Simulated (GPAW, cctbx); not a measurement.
## MnBr2: what bonding does to one electron reflection, worked out

MnBr2, P-3m1 (no. 164), a = 3.8986 Å, b = 3.8986 Å, c = 7.2045 Å, α = 90.00°, β = 90.00°, γ = 120.00°.

```csv
atom,mult.,x,y,z
Br1,2,1/3,2/3,0.2087
Mn1,1,0,0,0
```

The structure was built from the CdI2 structure type, with a starting volume within about 10 % of a database entry's, and then relaxed; it need not be the stable form.

A DFT run (GPAW, PBE, 450 eV, 6×6×3 k-points (along the axes of the calculation cell), Fermi–Dirac width 0.05 eV, spin-polarised) gives the static X-ray structure factor of 101 as 36.752 e for the conventional cell; superposed free atoms give 36.627 e. **Problem.** Find the Fourier component V of the crystal potential and the two-beam extinction distance at 120 kV in both cases.

### 1. Geometry

The cell volume is Ω = 94.83 Å³ and d(101) = 3.0572 Å, so g = 1/d = 0.3271 Å⁻¹.

### 2. The nuclei

Electrons feel nuclei as well as electrons, so the nuclear charges are summed with the same phases.

Phase sums Σ exp(2πi h·x), turned so that the total is real and positive: Br +1.931, Mn -1.000. Then F_Z = 35 × (+1.931) + 25 × (-1.000) = 42.57 e. The electron term has the same sign for this reflection.

### 3. Mott–Bethe

Poisson's equation, term by term, gives V = (e/4πε₀)(F_Z − F)/(πΩg²), with e/4πε₀ = 14.3996 V Å.

The prefactor is 14.3996 × 3.0572²/(π × 94.83) = 0.45174 V per electron. Free atoms: (42.57 − 36.627) × 0.45174 = 2.685 V. Crystal: (42.57 − 36.752) × 0.45174 = 2.629 V. F changes by +0.34 % and V by -2.1 %: the same 0.12 e is measured against F_Z − F = 5.9 e in place of F = 36.6 e.

### 4. Extinction distance

In the two-beam case ξ = 1/(λU) with U = 2γm₀eV/h², that is ξ = 150.41 V Å²/(γλV).

At 120 kV, λ = 0.03349 Å and γ = 1.2348. Free atoms: ξ = 1354 Å. Crystal: ξ = 1384 Å. The thickness fringes go as sin²(πt/ξ), so the two patterns slip by a quarter of a period when t|1/ξ₁ − 1/ξ₀| = 1/4, at t ≈ 1610 nm, thicker than usual samples. Thermal motion, absorption and many-beam coupling, left out here, change a real pattern.

### 5. Answer

V(101) is 2.63 V against 2.69 V, and ξ is 1384 against 1354 Å. Limits: static atoms, two beams; a ferromagnetic start is the only order tried, and the real ground state may be antiferromagnetic or insulating; no Hubbard U on Mn.

Run times and hardware (MnBr2), all on 1 thread of Intel Xeon at 2.80GHz (Skylake/Cascade Lake), shared host:

| program | run | level | atoms | k-mesh | cutoff | wall time |
| --- | --- | --- | --- | --- | --- | --- |
| GPAW | relaxation | PBE, spin-polarised | 3 | 4×4×3 | 570 eV | 5.8 min |
| GPAW | SCF and density | PBE, spin-polarised | 3 | 6×6×3 | 450 eV | 39 s |
| cctbx | structure factors | – | – | – | – | 0.49 s |

Each time is that of one step. Some steps read the files of earlier runs, which need not all be listed here.

[Outputs are excerpts: Python notices, other lines and further rows are left out; steps that failed or that the build refused (PBEsol, TPSS) are not shown.]

[Logs are printed without paths, hosts, clocks, repeated set-up lines and the standing remarks that a program may print on its own settings, such as how far it seeks lower states.]
